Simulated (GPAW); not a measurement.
# YCl3 monolayer: dipole along the normal against field, fitted and tested on a withheld row

System: YCl3 monolayer, 6 Cl and 2 Y in the cell. Cell as run: a = 6.958, b = 6.958, c = 16.994 Å, angles 90.0, 90.0, 120.0°, 8 atoms. From the study “Screening of a field by YCl3 monolayer”.

Method: GPAW, PAW setups; layer in a repeated cell with vacuum, relaxation of atoms and in-plane cell; induced dipole against applied field (GPAW 26.7.0). Settings shared by all rows: cutoff 400 eV. The levels nearest the Fermi level on the mesh lie 5.14 eV apart, so the slab is gapped there: the smearing puts the Fermi level inside the gap, and from either face the ionisation energy is the work function plus 2.6 eV. Both are Kohn-Sham levels on the mesh, and semilocal gaps are too small, so the affinity tends to come out too large and the ionisation energy too small. The layer's cell and atoms come from the relaxation; spin-orbit coupling and temperature are left out.

Results; the value marked ? is withheld:

| field (V/Å) | dipole along the normal (e·Å) |
| --- | --- |
| -0.2 | -0.1764 |
| -0.1 | -0.0882 |
| -0.05 | -0.0441 |
| 0 | 0.0001 |
| 0.05 | 0.0441 |
| 0.1 | 0.0882 |
| 0.2 | 0.1764 |
| 0.3 | ? |

**Question.** What dipole along the normal should the row at field = 0.3 V/Å hold? Fit a suitable law to the other rows.

**Law.** In a weak field the induced dipole is proportional to the field, so the points should lie on a straight line whose intercept is the permanent dipole. In symbols, p = c0 + c1 F, with dipole along the normal in e·Å.

**Fit.** Least squares on 7 rows: the means are -3.9651e-18 for F and 1.4286e-5 for the value; the sums about the means are Sxx = 0.105 and Sxy = 0.09261. So c1 = Sxy/Sxx = 0.882 and c0 = 1.4286e-5 − c1 × (-3.9651e-18) = 1.4286e-5.

| field (V/Å) | computed | fit | computed − fit |
| --- | --- | --- | --- |
| -0.2 | -0.1764 | -0.17639 | -0.00001 |
| -0.1 | -0.0882 | -0.08819 | -0.00001 |
| -0.05 | -0.0441 | -0.04409 | -0.00001 |
| 0 | 0.0001 | 0.00001 | 0.00009 |
| 0.05 | 0.0441 | 0.04411 | -0.00001 |
| 0.1 | 0.0882 | 0.08821 | -0.00001 |
| 0.2 | 0.1764 | 0.17641 | -0.00001 |

The slope, 0.882 e Å²/V, is the response of the cell; times 14.40 eV Å it is a polarisability volume α of 12.7 Å³. Over the cell's area of 41.93 Å², 4πα/A = 3.81 Å, which in a slab model is d (1 − 1/ε).

**Prediction.** At field = 0.3 V/Å the law predicts 0.26461 e·Å. The computed value is 0.2646 e·Å, within one unit of its last digit of the prediction. The row lies beyond the fitted rows, so this is an extrapolation. The miss is of the size of the rounding of the printed values.

Wall times in the study that this comes from, which may hold more runs than are used here (GPAW, whole script, PBE, YCl3, 8 atoms, k-mesh 6×6, cutoff 400 eV): 8 runs, 1.8 to 5 min each, on 1 thread of Arm Neoverse V1, shared host.

[Hosts, paths, dates, database ids (printed as entryN), source tags and the programs' standing remarks are cut or masked in the printed files.]
